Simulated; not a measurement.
# Hf2NOS MXene bilayer (like faces together) in a perpendicular field

What dipole does a perpendicular field induce in the Hf2NOS MXene bilayer (like faces together)? A positive field points along +c.

Program: an electronic-structure code. Level of theory: plane-wave DFT, PBE-D4, built-in PAW. Results are calculated unless marked as measured.

Most raw output is cut from this account.

### Step 1. Starting point

The cell holds 10 atoms: 2 S, 4 Hf, 2 N and 2 O. Its edges and angles: a = 3.217 Å, b = 3.217 Å, c = 59.373 Å, α = 90.0°, β = 90.0°, γ = 120.0°. Regions: layer 1: Hf2NOS MXene, 5 atoms (1 S, 2 Hf, 1 N and 1 O); layer 2: Hf2NOS MXene, 5 atoms (1 S, 2 Hf, 1 N and 1 O). Vacuum lies along c.

Coordinates:

```cif
data_structure
_symmetry_space_group_name_H-M 'P 1'
_symmetry_Int_Tables_number 1
_cell_length_a 3.2175
_cell_length_b 3.2175
_cell_length_c 59.3731
_cell_angle_alpha 90.000
_cell_angle_beta 90.000
_cell_angle_gamma 120.000
_cell_volume 532.30
loop_
_atom_site_label
_atom_site_type_symbol
_atom_site_fract_x
_atom_site_fract_y
_atom_site_fract_z
_atom_site_occupancy
S1 S 0.33333 0.66667 0.38064 1
Hf2 Hf 0.66667 0.33333 0.41188 1
N3 N 0.00000 0.00000 0.43326 1
Hf4 Hf 0.33333 0.66667 0.45465 1
O5 O 0.66667 0.33333 0.47558 1
S6 S 0.66667 0.33333 0.61936 1
Hf7 Hf 0.00000 0.00000 0.58812 1
N8 N 0.33333 0.66667 0.56674 1
Hf9 Hf 0.66667 0.33333 0.54535 1
O10 O 0.00000 0.00000 0.52442 1
```

### Step 2. Relaxing the slab

The starting cell is a guess, so the in-plane lattice and the atoms are relaxed first, with the slab cut off from its images along the normal.

input.yaml reads:

```yaml
crystal:
  lattice:
    - [3.2175, 0.0, 0.0]
    - [-1.60875, 2.7864367367, 0.0]
    - [0.0, 0.0, 59.373052092]
  atoms:
    - { symbol: S, position: [0.3333333333, 0.6666666667, 0.3806440667] }
    - { symbol: Hf, position: [0.6666666667, 0.3333333333, 0.4118818906], spin: 1.0 }
    - { symbol: "N", position: [0.0, 0.0, 0.4332643147] }
    - { symbol: Hf, position: [0.3333333333, 0.6666666667, 0.4546467387], spin: 1.0 }
    - { symbol: O, position: [0.6666666667, 0.3333333333, 0.4755781462] }
    - { symbol: S, position: [0.6666666667, 0.3333333333, 0.6193559333] }
    - { symbol: Hf, position: [0.0, 0.0, 0.5881181094], spin: 1.0 }
    - { symbol: "N", position: [0.3333333333, 0.6666666667, 0.5667356853] }
    - { symbol: Hf, position: [0.6666666667, 0.3333333333, 0.5453532613], spin: 1.0 }
    - { symbol: O, position: [0.0, 0.0, 0.5244218538] }
  periodic: [true, true, false]
magnetization:
  spin_polarized: true
kpoints:
  mp_grid: { grid: [12, 12, 1] }
hamiltonian:
  xc: pbe
  dispersion: d4
scf:
  occupations: { method: fermi_dirac, width: 0.05 }
  convergence: { dr2_threshold: 1.0e-09 }
relax:
  f_tol: 0.004
  max_steps: 90
  cell: {}
output:
  write_potential: true
  write_density: true
  volumetric_format: npy
```

On the command line:

```
dft run input.yaml --threads 4 --pin off --max-ram 12288MiB --backend cpu --events-out ev --progress --plain --runs-dir out
```

It took 20 min on 4 threads of Arm Neoverse V1, shared host; peak memory 2.2 GiB.

The steps of the relaxation:

| step | energy less that of the first step (eV) | largest force component (eV/Å) | volume (Å³) |
| --- | --- | --- | --- |
| 1 | 0.0000 | 4.0691 | 532.30 |
| 2 | -1.6129 | 1.6055 | 542.24 |
| 3 | -1.5072 | 1.2723 | 577.62 |
| 4 | -1.8167 | 0.2583 | 555.80 |
| 5 | -1.8355 | 0.1497 | 557.20 |
| 6 | -1.8631 | 0.0805 | 556.95 |
| 7 | -1.8891 | 0.1487 | 556.85 |
| 8 | -1.8899 | 0.1993 | 558.25 |
| 9 | -1.8814 | 0.5014 | 559.55 |
| 10 | -1.8928 | 0.0392 | 559.42 |
| 11 | -1.8935 | 0.0158 | 558.83 |
| 12 | -1.8936 | 0.0100 | 558.84 |
| 13 | -1.8936 | 0.0029 | 558.86 |
| 14* | -1.9141 | 0.0051 | 558.86 |
| 15 | -1.9138 | 0.0018 | 559.58 |
| 16* | -1.9142 | 0.0018 | 559.58 |

Relaxation steps marked * repeat the geometry before them on a plane-wave basis chosen anew for their cell, so energy and pressure can jump there. Relaxation steps 3, 9 were tried and not accepted.

Forces are held to the 6 operations that the run works with; a distortion that breaks them can't arise in this run.

| cell as run | before | after | change |
| --- | --- | --- | --- |
| a (Å) | 3.217 | 3.299 | +2.5 % |
| b (Å) | 3.217 | 3.299 | +2.5 % |

The atoms that moved most (Å, along periodic axes as changes of fractional coordinates times the final cell, across vacuum about the mean position):

| atom | dx | dy | dz | length |
| --- | --- | --- | --- | --- |
| S6 | 0.000 | 0.000 | -0.766 | 0.766 |
| S1 | 0.000 | 0.000 | 0.764 | 0.764 |
| Hf9 | 0.000 | 0.000 | -0.587 | 0.587 |
| N8 | 0.000 | 0.000 | -0.573 | 0.573 |
| Hf4 | 0.000 | 0.000 | 0.571 | 0.571 |
| N3 | 0.000 | 0.000 | 0.570 | 0.570 |
| Hf7 | 0.000 | 0.000 | -0.496 | 0.496 |
| Hf2 | 0.000 | 0.000 | 0.495 | 0.495 |

This step gave:

```yaml
energy_at_zero_smearing: -66609.7334 eV
```

The lattice constant a goes from 3.217 to 3.299 Å.

### Step 3. Single point, field 0, start network

A sawtooth potential applies the field, turning back in the middle of the vacuum. With the dipole correction the typed value is the field outside the slab. The induced dipole is small, so the SCF threshold is tight.

The cell differs from the one that the last finished run ended in (c 59.373 → 30.643 Å).

input.yaml reads:

```yaml
crystal:
  lattice:
    - [3.2989164891, 0.0, 0.0]
    - [-1.6494582446, 2.8569454845, 0.0]
    - [0.0, 0.0, 30.6427443578]
  atoms:
    - { symbol: S, position: [0.3333333333, 0.6666666667, 0.2937073747] }
    - { symbol: Hf, position: [0.6666666667, 0.3333333333, 0.3454546266] }
    - { symbol: "N", position: [0.0, 0.0, 0.389329866] }
    - { symbol: Hf, position: [0.3333333333, 0.6666666667, 0.4308023512] }
    - { symbol: O, position: [0.6666666667, 0.3333333333, 0.4619113297] }
    - { symbol: S, position: [0.6666666667, 0.3333333333, 0.7062926253] }
    - { symbol: Hf, position: [0.0, 0.0, 0.6545928527] }
    - { symbol: "N", position: [0.3333333333, 0.6666666667, 0.610645168] }
    - { symbol: Hf, position: [0.6666666667, 0.3333333333, 0.5687711871] }
    - { symbol: O, position: [0.0, 0.0, 0.5389047358] }
kpoints:
  mp_grid: { grid: [18, 18, 1] }
  band_path:
    path: [[0, 0, 0], [0.5, 0, 0], [0.33333333, 0.33333333, 0], [0, 0, 0]]
    npoints: 16
hamiltonian:
  xc: pbe
  dispersion: d4
scf:
  occupations: { method: fermi_dirac, width: 0.02585 }
  convergence: { dr2_threshold: 1.0e-10 }
efield:
  axis: 3
  dipole_correction: true
  ramp_position: 0.97
  ramp_width: 0.06
  amplitude: 0
output:
  dos: { projected: true, e_range: [-6, 5] }
  bader: true
  write_potential: true
  write_density: true
  volumetric_format: npy
  elf: true
```

Elapsed: 81 s, on 4 threads; peak memory 1.4 GiB.

Numbers from this step:

| Item | Value |
| --- | --- |
| energy at zero smearing | -66609.7451 eV |
| work function, upper face | 5.394 eV |
| work function, lower face | 5.447 eV |
| dipole along the normal | 0.002745 e·Å |
| step between the vacuum levels | -0.05271 eV |

Running mean over a fixed 2.7 Å (it still follows the layers) of the planar mean; the ramp of the sawtooth is left out. Table of electron's electrostatic potential energy less the Fermi level by z:

| z (Å) | electron's electrostatic potential energy less the Fermi level (eV) |
| --- | --- |
| 4 | 5.45 |
| 5 | 5.45 |
| 6 | 5.42 |
| 7 | 4.75 |
| 8 | 0.676 |
| 9 | -4.39 |
| 10 | -9.16 |
| 11 | -9.78 |
| 12 | -10.4 |
| 13 | -11.0 |
| 14 | -7.49 |
| 15 | -2.47 |
| 16 | -3.93 |
| 17 | -9.25 |
| 18 | -10.9 |
| 19 | -10.2 |
| 20 | -9.54 |
| 21 | -8.33 |
| 22 | -2.31 |
| 23 | 2.30 |
| 24 | 5.18 |
| 25 | 5.39 |
| 26 | 5.39 |
| 27 | 5.39 |

The density of states has structure finer than the step of the table below, so its rows give means over 0.2 eV, whole bins alone (the curve runs from -6 to 1.99 eV). Peaks (eV: height): -5.83: 13.9, -5.04: 11.6, -4.68: 14.5, -4.51: 18.9, -4.37: 18.4, -4.13: 16.5, -2.88: 13.6.

Density of states against energy, zero at the Fermi level; means over each step:

| energy (eV) | density of states (states/eV a cell) |
| --- | --- |
| -5.8 | 8.43 |
| -5.6 | 6.04 |
| -5.4 | 6.80 |
| -5.2 | 7.06 |
| -5.0 | 7.14 |
| -4.8 | 5.97 |
| -4.6 | 12.4 |
| -4.4 | 12.0 |
| -4.2 | 10.6 |
| -4.0 | 9.13 |
| -3.8 | 3.45 |
| -3.6 | 1.65 |
| -3.4 | 3.04 |
| -3.2 | 3.55 |
| -3.0 | 6.29 |
| -2.8 | 7.52 |
| -2.6 | 3.65 |
| -2.4 | 3.35 |
| -2.2 | 3.53 |
| -2.0 | 4.69 |
| -1.8 | 3.38 |
| -1.6 | 1.97 |
| -1.4 | 1.25 |
| -1.2 | 0.605 |
| -1.0 | 0.782 |
| -0.8 | 1.79 |
| -0.6 | 1.87 |
| -0.4 | 2.06 |
| -0.2 | 2.24 |
| 0.0 | 2.50 |
| 0.2 | 3.29 |
| 0.4 | 2.72 |
| 0.6 | 1.63 |
| 0.8 | 3.14 |
| 1.0 | 3.23 |
| 1.2 | 2.68 |
| 1.4 | 2.96 |
| 1.6 | 3.36 |
| 1.8 | 5.09 |

Projected DOS per atom over height of the atomic layer and energy from the Fermi level. Layers: S Hf N Hf O O Hf N Hf S from below.

Values in states/eV, 22 rows by 10 columns, each cell a mean:
```
0.12 0.71 0.26 1.24 0.12 0.14 1.27 0.26 0.66 0.11
0.11 0.51 0.14 0.64 0.08 0.08 0.67 0.15 0.52 0.11
0.13 0.53 0.12 0.54 0.08 0.08 0.55 0.13 0.58 0.15
0.13 0.44 0.09 0.47 0.07 0.07 0.45 0.09 0.45 0.13
0.16 0.52 0.10 0.56 0.08 0.08 0.55 0.09 0.53 0.16
0.17 0.47 0.08 0.42 0.09 0.09 0.42 0.08 0.50 0.18
0.17 0.40 0.05 0.29 0.09 0.10 0.28 0.05 0.43 0.17
0.17 0.36 0.03 0.22 0.10 0.10 0.20 0.03 0.39 0.16
0.14 0.14 0.02 0.06 0.03 0.02 0.04 0.02 0.09 0.09
0.47 0.19 0.06 0.02 0.01 0.01 0.02 0.06 0.17 0.41
1.28 0.42 0.12 0.03 0.02 0.02 0.03 0.11 0.39 1.15
1.27 0.33 0.13 0.03 0.03 0.03 0.03 0.14 0.35 1.34
1.23 0.24 0.19 0.04 0.07 0.06 0.04 0.18 0.24 1.22
2.13 0.52 0.47 0.09 0.26 0.25 0.09 0.49 0.49 2.17
1.07 0.36 0.12 0.03 0.07 0.08 0.03 0.13 0.37 1.08
0.49 0.23 0.17 0.05 0.20 0.17 0.04 0.17 0.21 0.51
1.11 0.68 1.13 0.19 1.35 1.25 0.16 1.08 0.64 1.03
0.99 0.81 1.46 0.38 1.72 1.95 0.36 1.57 0.82 1.00
0.75 0.60 1.04 0.30 1.67 1.20 0.29 1.03 0.62 0.83
0.41 0.48 1.07 0.45 1.19 0.95 0.40 1.09 0.56 0.49
0.13 0.38 1.26 0.60 1.15 0.90 0.51 1.19 0.38 0.17
0.11 0.29 0.90 0.84 1.76 1.92 0.83 0.87 0.26 0.08
```
Columns: height of the atomic layer (Å) from 9 to 21.6 (not evenly spaced); rows upwards: energy from the Fermi level (eV) from -5.96 to 1.96.

The electronic bands at the labelled points (eV, zero at the Fermi level):

| point | band 65 | band 66 | band 67 | band 68 | band 69 | band 70 | band 71 | band 72 |
| --- | --- | --- | --- | --- | --- | --- | --- | --- |
| Γ | -1.15 | -1.15 | -1.11 | -1.11 | 0.65 | 0.66 | 0.66 | 0.69 |
| halfway | -2.57 | -2.53 | -1.75 | -1.70 | -0.47 | -0.41 | 1.72 | 1.77 |
| M | -2.84 | -2.79 | -1.93 | -1.88 | -1.06 | -1.00 | 1.70 | 1.92 |
| halfway | -3.30 | -3.26 | -2.65 | -2.60 | -0.05 | 0.04 | 2.11 | 2.25 |
| K | -3.53 | -3.50 | -3.05 | -3.01 | 1.19 | 1.25 | 1.45 | 1.54 |
| halfway | -2.86 | -2.82 | -2.19 | -2.14 | 0.44 | 0.47 | 0.66 | 0.68 |
| Γ | -1.15 | -1.15 | -1.11 | -1.11 | 0.65 | 0.66 | 0.66 | 0.69 |

ELF in the ca plane at fractional y = 0.333, with atoms of Hf and O and S within 0.2 Å of it. It is the smooth field of the valence electrons, not physical close to the nuclei.

Ten even steps from '0' (0.00) to '9' (0.83), each cell a mean:
```
00000000000000001346642465223211368851011246
00000000000000000012214999612213799983001599
00000000000000000001117999821114875895002799
00000000000000000011116999721114887994002799
00000000000000000134423687412212589972001378
00000000000000012467863232135311135530023222
00000000000000024789986311366322211100156531
00000000000000025799997422477323310000267641
00000000000000013688984211256311112310145421
```
Columns run along c (16.0 Å, from fractional 0.06 to 0.58 of the cell), rows up along a (3.3 Å). Atoms in or near the plane, at fractional coordinates: Hf at (0.35, 0.67), O at (0.46, 0.67), Hf at (0.57, 0.67).

Valence density in the ca plane at fractional y = 0.333, with atoms of Hf and O and S within 0.2 Å of it. It is the smooth field of the valence electrons, not physical close to the nuclei.

Ten steps, logarithmic in the rise over the least value, from '0' (0 e/Å³) to '9' (27 e/Å³), each cell a mean:
```
00000000011134431111112221000013443111111122
00000000001258863100113553100026886310001123
00000000001379984100124664200037997410001233
00000000001369973100124664100036997310001233
00000000011246652111113442100024664211111123
00000000111122221111111211000012222111111112
00000001122111111222222100000111111121122211
00000001122111111222232100000111111122223211
00000000112111111111221110000111111111122111
```
Columns run along c (16.0 Å, from fractional 0.19 to 0.71 of the cell), rows up along a (3.3 Å). Atoms in or near the plane, at fractional coordinates: Hf at (0.35, 0.67), O at (0.46, 0.67), S at (0.71, 0.67), Hf at (0.57, 0.67).

Electrostatic potential energy in the ca plane at fractional y = 0.333, with atoms of Hf and O and S within 0.2 Å of it. With pseudopotentials it is smooth inside the atoms' cores, unlike the true potential.

Ten even steps from '0' (-36 eV) to '9' (11 eV), each cell a mean:
```
99999999998753347888777789999875324788877776
99999999998620015788885126999751001578888862
99999999998500103788882003998740000378888840
99999999998510004788884004998740000478888851
99999999998731126888887558999863113688888874
99999999988875567887767889999886556788777788
99999999877888888887556789999988878888765678
99999999877888888887545789999988888888755678
99999999888887778887666789999987777888766688
```
Columns run along c (16.0 Å, from fractional 0.19 to 0.71 of the cell; values clipped at the 3rd and 97th percentile), rows up along a (3.3 Å). Atoms in or near the plane, at fractional coordinates: Hf at (0.35, 0.67), O at (0.46, 0.67), S at (0.71, 0.67), Hf at (0.57, 0.67).

The work function of the upper face is 5.39 eV.

### Step 4. Single point, field 0.1 V/Å

Edit input.yaml of step 3 so:

```diff
@@ -30,8 +30,6 @@
   dipole_correction: true
-  ramp_position: 0.97
-  ramp_width: 0.06
-  amplitude: 0
+  ramp_position: 0.9592
+  ramp_width: 0.0816
+  amplitude: 0.1
 output:
-  dos: { projected: true, e_range: [-6, 5] }
-  bader: true
   write_potential: true
@@ -39,2 +37 @@
   volumetric_format: npy
-  elf: true
```

Run time: 70 s. Hardware: 4 threads; peak memory 1.4 GiB; 4.6 min of CPU time.

The dipole is 0.0784 e·Å, 0.0756 e·Å from its value without field.

### Step 5. Single point, field -0.1 V/Å

Edit input.yaml of step 4 so:

```diff
@@ -32,3 +32,3 @@
   ramp_width: 0.0816
-  amplitude: 0.1
+  amplitude: -0.1
 output:
```

It took 69 s on 4 threads; peak memory 1.4 GiB; 4.6 min of CPU time.

The dipole is -0.0729 e·Å, -0.0756 e·Å from its value without field.

### Step 6. Single point, field 0.5 V/Å

Edit input.yaml of step 5 so:

```diff
@@ -30,5 +30,5 @@
   dipole_correction: true
-  ramp_position: 0.9592
-  ramp_width: 0.0816
-  amplitude: -0.1
+  ramp_position: 0.9059
+  ramp_width: 0.1882
+  amplitude: 0.5
 output:
```

Elapsed: 71 s, on 4 threads; peak memory 1.4 GiB; 4.7 min of CPU time.

The dipole is 0.381 e·Å, 0.378 e·Å from its value without field.

### Step 7. Single point, field -0.3 V/Å

Edit input.yaml of step 6 so:

```diff
@@ -30,6 +30,8 @@
   dipole_correction: true
-  ramp_position: 0.9059
-  ramp_width: 0.1882
-  amplitude: 0.5
+  ramp_position: 0.9569
+  ramp_width: 0.0863
+  amplitude: -0.3
 output:
+  dos: { projected: true, e_range: [-6, 5] }
+  bader: true
   write_potential: true
@@ -37 +39,2 @@
   volumetric_format: npy
+  elf: true
```

Wall time 89 s (4 threads); peak memory 1.4 GiB; 5.8 min of CPU time.

The dipole is -0.224 e·Å, -0.227 e·Å from its value without field.

### Step 8. Response, atoms held

This step: plane-wave DFT, PBE-D4, built-in PAW; response to a field along the normal, atoms held.

The dipoles give the slope, and the difference of two potentials shows where the field is screened.

This step gave:

| Quantity | Value |
| --- | --- |
| equivalent conductor thickness p/(ε₀AE) | 14.52 Å |
| distance between the outer atoms | 12.64 Å |

Dipole of the cell against applied field:

| applied field (V/Å) | dipole of the cell (e·Å) |
| --- | --- |
| -0.300 | -0.224 |
| -0.100 | -0.0729 |
| 0.000 | 0.00275 |
| 0.100 | 0.0784 |
| 0.500 | 0.381 |

Local field over the applied field, running mean. From the potentials at -0.1 and 0.1 V/Å; running mean over 2.5 Å. Local field over applied field against z:

z (Å), local field over applied field and a bar from the least value:
```
      4.5      0.999 ##############################
      5.0      0.998 ##############################
      5.5      0.993 ##############################
      6.0      0.978 #############################
      6.5      0.936 ############################
      7.0      0.839 #########################
      7.5      0.684 #####################
      8.0      0.505 ###############
      8.5      0.324 ##########
      9.0      0.171 ######
      9.5      0.079 ###
     10.0      0.048 ##
     10.5      0.038 ##
     11.0      0.036 ##
     11.5      0.030 #
     12.0      0.018 #
     12.5      0.007 #
     13.0     -0.002 #
     13.5     -0.006 
     14.0     -0.011 
     14.5     -0.016 
     15.0     -0.019 
     15.5     -0.020 
     16.0     -0.018 
     16.5     -0.013 
     17.0     -0.008 
     17.5     -0.004 
     18.0      0.004 #
     18.5      0.015 #
     19.0      0.027 #
     19.5      0.035 ##
     20.0      0.037 ##
     20.5      0.044 ##
     21.0      0.066 ###
     21.5      0.138 #####
     22.0      0.276 #########
     22.5      0.453 ##############
     23.0      0.633 ###################
     23.5      0.799 ########################
     24.0      0.915 ############################
     24.5      0.969 #############################
     25.0      0.990 ##############################
     25.5      0.997 ##############################
     26.0      0.999 ##############################
```

Electrons, planar mean, per unit field. Table of induced electron density by z:

| z (Å) | induced electron density (e/Å³ per V/Å) |
| --- | --- |
| 5 | 7.9e-6 |
| 6 | 9.4e-5 |
| 7 | 8.7e-4 |
| 8 | 0.00379 |
| 9 | 6.4e-4 |
| 10 | -5.7e-4 |
| 11 | 1.4e-4 |
| 12 | 3.8e-4 |
| 13 | -1.4e-5 |
| 14 | 7.4e-5 |
| 15 | 1.0e-4 |
| 16 | -1.2e-4 |
| 17 | -7.5e-5 |
| 18 | 6.0e-5 |
| 19 | -1.7e-4 |
| 20 | -1.1e-4 |
| 21 | -2.4e-4 |
| 22 | -0.00171 |
| 23 | -0.00271 |
| 24 | -4.1e-4 |
| 25 | -4.0e-5 |
| 26 | -3.2e-6 |

By hand: between -0.1 and 0.1 V/Å the dipole changes by 0.1512 e·Å, a slope of 0.7562 e·Å²/V. A perfect conductor of thickness t has p = ε₀AEt, so t = 180.95 × 0.7562 / 9.425 = 14.52 Å (e/ε₀ = 180.95 V·Å, A in Å²).

The induced dipole is that of a conductor 14.52 Å thick.

### Step 9. Field on, atoms free, field 0.1 V/Å

This step: plane-wave DFT, PBE-D4, built-in PAW.

Now the atoms may follow the field. A weak field makes forces of meV/Å to tens of meV/Å, so the force tolerance is set well below the usual one.

Edit input.yaml of step 7 so:

```diff
@@ -17,6 +17,3 @@
 kpoints:
-  mp_grid: { grid: [18, 18, 1] }
-  band_path:
-    path: [[0, 0, 0], [0.5, 0, 0], [0.33333333, 0.33333333, 0], [0, 0, 0]]
-    npoints: 16
+  mp_grid: { grid: [12, 12, 1] }
 hamiltonian:
@@ -30,8 +27,9 @@
   dipole_correction: true
-  ramp_position: 0.9569
-  ramp_width: 0.0863
-  amplitude: -0.3
+  ramp_position: 0.9592
+  ramp_width: 0.0816
+  amplitude: 0.1
+relax:
+  f_tol: 0.001
+  max_steps: 60
 output:
-  dos: { projected: true, e_range: [-6, 5] }
-  bader: true
   write_potential: true
@@ -39,2 +37 @@
   volumetric_format: npy
-  elf: true
```

It took 84 s on 4 threads; peak memory 0.96 GiB.

Relaxation path:

| step | energy less that of the first step (eV) | largest force component (eV/Å) |
| --- | --- | --- |
| 1 | 0.0000 | 0.0209 |
| 2 | -0.0001 | 0.0225 |
| 3 | -0.0001 | 0.0176 |
| 4 | -0.0001 | 0.0031 |
| 5 | -0.0001 | 0.0018 |
| 6 | -0.0001 | 0.0000 |

The run keeps the 6 symmetry operations that it works with, so distortions that break them were not tested.

The atoms that moved most (Å):

| atom | dx | dy | dz | length |
| --- | --- | --- | --- | --- |
| Hf9 | 0.000 | 0.000 | -0.013 | 0.013 |
| O5 | 0.000 | 0.000 | 0.013 | 0.013 |
| S6 | 0.000 | 0.000 | -0.012 | 0.012 |
| Hf2 | 0.000 | 0.000 | 0.012 | 0.012 |
| N8 | 0.000 | 0.000 | -0.012 | 0.012 |
| Hf7 | 0.000 | 0.000 | -0.011 | 0.011 |
| N3 | 0.000 | 0.000 | 0.011 | 0.011 |
| S1 | 0.000 | 0.000 | 0.011 | 0.011 |

Final coordinates:

```xyz
10
Lattice="3.2989 0.0000 0.0000 -1.6495 2.8569 0.0000 0.0000 0.0000 30.6427" Properties=species:S:1:pos:R:3
S     0.0000    1.9046    9.0112
Hf    1.6495    0.9523   10.5979
N     0.0000    0.0000   11.9415
Hf    0.0000    1.9046   13.2111
O     1.6495    0.9523   14.1672
S     1.6495    0.9523   21.6305
Hf    0.0000    0.0000   20.0470
N     0.0000    1.9046   18.7000
Hf    1.6495    0.9523   17.4156
O     0.0000    0.0000   16.5043
```

Numbers from this step:

```yaml
energy_at_zero_smearing: -66609.7359 eV
dipole_along_the_normal: 0.07941 e·Å
```

The relaxation took 6 steps and lowered the energy by 1.2e-4 eV; the largest force on the free atoms ends at 2.8e-5 eV/Å.

The dipole is 0.0794 e·Å, 0.0767 e·Å from its value without field.

[end of part 1 of 2]

[Logs are printed without paths, hosts, clocks, repeated set-up lines and the standing remarks that a program may print on its own settings, such as how far it seeks lower states.]

[Hosts, paths, dates, database ids (printed as entryN), source tags and the programs' standing remarks are cut or masked in the printed files.]

[Maps of the electrostatic potential energy from the program leave out the sawtooth potential of an applied field or a dipole correction, so their vacuum need not be flat; planar profiles and work functions include it.]
